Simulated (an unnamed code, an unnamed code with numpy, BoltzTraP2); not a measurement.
# Strain and the band edges of GeBr2 (invented, CdI2 type), part 2 of 2

Wanted: volume and shear deformation potentials of GeBr2 (invented, CdI2 type), with elastic constants from the same runs. The cell was relaxed beforehand at this level; its volume lies 1.4 % over that of the starting entry.

unnamed code; DFT LDA, scalar-relativistic, plane waves, PAW.

So far. Step 5 (Strained cell: uniform, -0.5 %): The pressure is 0.36 GPa.

## (8) Strained cell: along z, +0.5 %

A stretch along z gives the potentials and stresses for that axis.

The cell differs from the one that the last finished run ended in (a 3.902 → 3.921 Å, c 6.112 → 6.142 Å; other edges change by under 0.2 %).

Contents of input.yaml:

```yaml
crystal:
  lattice:
    - [3.9212086955, 2.976e-07, 0.0]
    - [-1.9606046054, 3.3958661951, 0.0]
    - [0.0, 0.0, 6.1421400687]
  atoms:
    - { symbol: Ge, position: [0.0, 0.0, 0.0] }
    - { symbol: Br, position: [0.3333333333, 0.6666666667, 0.2611577138] }
    - { symbol: Br, position: [0.6666666667, 0.3333333333, 0.7388422862] }
kpoints:
  mp_grid: { grid: [6, 6, 4] }
hamiltonian:
  xc: lda
scf:
  occupations: { method: gaussian, width: 0.01 }
  n_extra_bands: 6
output:
  forces: true
  stress: true
  eigenvalues: true
  eigenstates: { kpoints: [[0.0, 0.0, 0.5], [0.0, 0.0, 0.5]] }
  write_potential: true
  volumetric_format: npy
relax:
  adjacent_minimum: "off"
  f_tol: 0.002
  max_steps: 30
```

On the command line:

```
dft run input.yaml --threads 2 --pin off --max-ram 5120MiB --backend cpu --events-out ev --progress --plain --runs-dir out
```

Numbers of over 12 decimals in the logs are rounded to 6 here.

The log of the run:

```text
[...]
Crystal: 3 atoms, lattice volume = 81.788 Å³
Basis set: ecut = 420 eV, 1617 PW (Γ)
Bands: 20, of which v1, the nominal top of the filled ones, is band 14 counted from 1 (13 counted from 0)
Symmetry: 12 space group operations
[...]
k-points: 24 of 144
[...]
k-point 23: bands = [... 10 lower, 0.3959, 2.7049, 2.7049, 4.2692, 7.6747, 7.6747, 8.6887, 12.2500, ... 2 higher]
--- Relaxed structure (4 steps of the walk, 4 accepted, 0 SCFs on fresh bases) ---
  F+E_penalty+E_count = -9605.03236849 eV   max|allowed force component| = 1.239e-4 eV/Å
  atoms:
    - { symbol: Ge, position: [0, 0, 0.0] }
    - { symbol: Br, position: [0.333333, 0.666667, 0.260233] }
    - { symbol: Br, position: [0.666667, 0.333333, 0.739767] }
[key lines of the parts left out:]
SCF converged after 3 iterations
Free energy (F): -9605.032368 eV
Fermi energy:    5.244798 eV
P = ⅓ Tr σ = -0.0863 GPa (-0.863 kbar)
```

Run time: 4.7 s. Hardware: 2 threads of Arm Neoverse V2, shared host; peak memory 0.34 GiB.

From the run's Fermi level; bands 1 to 14 are filled. Levels at the listed points:

```csv
k1,k2,k3,band 12 (eV),band 13 (eV),band 14 (eV),band 15 (eV),band 16 (eV),band 17 (eV)
0,0,0.5,-2.47,-2.47,-0.9368,0.9368,2.262,2.262
0,0,0.5,-2.47,-2.47,-0.9368,0.9368,2.262,2.262
```

## (9) Strained cell: along z, -0.5 %

The same strain reversed: the difference of the two runs gives the linear term.

The cell differs from the one that the last finished run ended in (c 6.142 → 6.081 Å).

Changes to input.yaml since step 8:

```diff
@@ -4,3 +4,3 @@
     - [-1.9606046054, 3.3958661951, 0.0]
-    - [0.0, 0.0, 6.1421400687]
+    - [0.0, 0.0, 6.0810242472]
   atoms:
```

The log of the run:

```text
[...]
Crystal: 3 atoms, lattice volume = 80.974 Å³
Basis set: ecut = 420 eV, 1569 PW (Γ)
Bands: 20, of which v1, the nominal top of the filled ones, is band 14 counted from 1 (13 counted from 0)
Symmetry: 12 space group operations
[...]
k-points: 24 of 144
[...]
k-point 23: bands = [... 10 lower, 0.4758, 2.8481, 2.8481, 4.4137, 7.7842, 7.7842, 8.7935, 12.3767, ... 2 higher]
--- Relaxed structure (4 steps of the walk, 4 accepted, 0 SCFs on fresh bases) ---
  F+E_penalty+E_count = -9605.03244142 eV   max|allowed force component| = 1.845e-4 eV/Å
  atoms:
    - { symbol: Ge, position: [0, 0, 0.0] }
    - { symbol: Br, position: [0.333333, 0.666667, 0.262266] }
    - { symbol: Br, position: [0.666667, 0.333333, 0.737734] }
[key lines of the parts left out:]
SCF converged after 3 iterations
Free energy (F): -9605.032441 eV
Fermi energy:    5.368769 eV
P = ⅓ Tr σ = 0.0828 GPa (0.828 kbar)
```

Wall time 4.4 s (2 threads); peak memory 0.33 GiB; 8.4 s of CPU time.

From the run's Fermi level; bands 1 to 14 are filled. Levels at the listed points:

```csv
k1,k2,k3,band 12 (eV),band 13 (eV),band 14 (eV),band 15 (eV),band 16 (eV),band 17 (eV)
0,0,0.5,-2.487,-2.487,-0.9169,0.9169,2.236,2.236
0,0,0.5,-2.487,-2.487,-0.9169,0.9169,2.236,2.236
```

## (10) Deformation potentials

Levels of different cells share no zero. Differences between bands need none; single edges are taken against the potential at the nuclei and a deep semicore band.

This step: DFT LDA, scalar-relativistic, plane waves, PAW (unnamed code with numpy post-processing).

This step gave:

```yaml
conduction_volume_potential: -1.591 eV, from the deepest semicore band
valence_volume_potential: -4.145 eV, from the deepest semicore band
longitudinal_constants: 50.8, 50.8, 26.5 GPa, along x, y and z of the run's Cartesian frame, ions relaxed
modulus_for_uniform_scaling_voigt: 23 GPa
bulk_modulus: 20.6 GPa
volume_deformation_potential_of_the_gap: 2.554 eV, dE_gap/dlnV
pressure_coefficient_of_the_gap: -150.5 meV/GPa
```

Central differences at +-0.005; hydro per unit volume strain; mean over a degenerate set; potential at the nuclei: smooth potential under a Gaussian of 0.2 Å, mean over atoms; neither reference gives absolute potentials. Deformation, by row:

```csv
strain,band,point,kx (Å⁻¹),ky (Å⁻¹),kz (Å⁻¹),"dE/d(strain), from the electrostatic potential at the nuclei (eV)",the same from the deepest semicore band (eV),lowest branch less the mean (eV),highest branch less the mean (eV)
hydro,conduction,A,0,0,-0.514,-2.771,-1.591,-,-
hydro,valence,A,0,0,-0.514,-5.326,-4.145,-,-
xx,conduction,A,0,0,-0.514,-4.437,-3.035,-,-
xx,valence,A,0,0,-0.514,-6.301,-4.899,-,-
zz,conduction,A,0,0,-0.514,0.529,1.242,-,-
zz,valence,A,0,0,-0.514,-3.443,-2.73,-,-
```

One per cent more volume, by uniform scaling, moves the gap of 1.85 eV by +26 meV.

## (11) Results

| Item | Value |
| --- | --- |
| conduction volume potential | -1.591 eV, from the deepest semicore band |
| valence volume potential | -4.145 eV, from the deepest semicore band |
| longitudinal constants | 50.8, 50.8, 26.5 GPa, along x, y and z of the run's Cartesian frame, ions relaxed |
| modulus for uniform scaling (Voigt) | 23 GPa |
| bulk modulus | 20.6 GPa |
| volume deformation potential of the gap | 2.554 eV, dE_gap/dlnV |
| pressure coefficient of the gap | -150.5 meV/GPa |

The gap changes by 2.55 eV per unit of uniform volume strain, and by -150 meV per GPa of hydrostatic pressure. Uniform shrinking of the cell narrows the gap. Pressure strains the axes unevenly, so the pressure coefficient follows from the strain along each axis and is not the volume potential over the bulk modulus. Differences between bands need no reference. Shifts of a single edge depend on the reference, and neither one used here is absolute. Spin–orbit coupling is left out, which can shift and split bands of the heavier elements. The structure was built on a prototype and is not known to exist; its stability against other structures was not tested. If the crystal is layered, the relaxed spacing and all that follows from it lack the dispersion forces that bind the layers. Below cubic symmetry pressure strains the axes unequally, so the pressure coefficient is built from the potentials along the axes and differs from −a/B.

[Launcher and loader lines and one remark on files are left out of these logs.]

[Logs are printed without paths, hosts, clocks, repeated set-up lines and the standing remarks that a program may print on its own settings, such as how far it seeks lower states.]

[Hosts, paths, dates, database ids (printed as entryN), source tags and the programs' standing remarks are cut or masked in the printed files.]
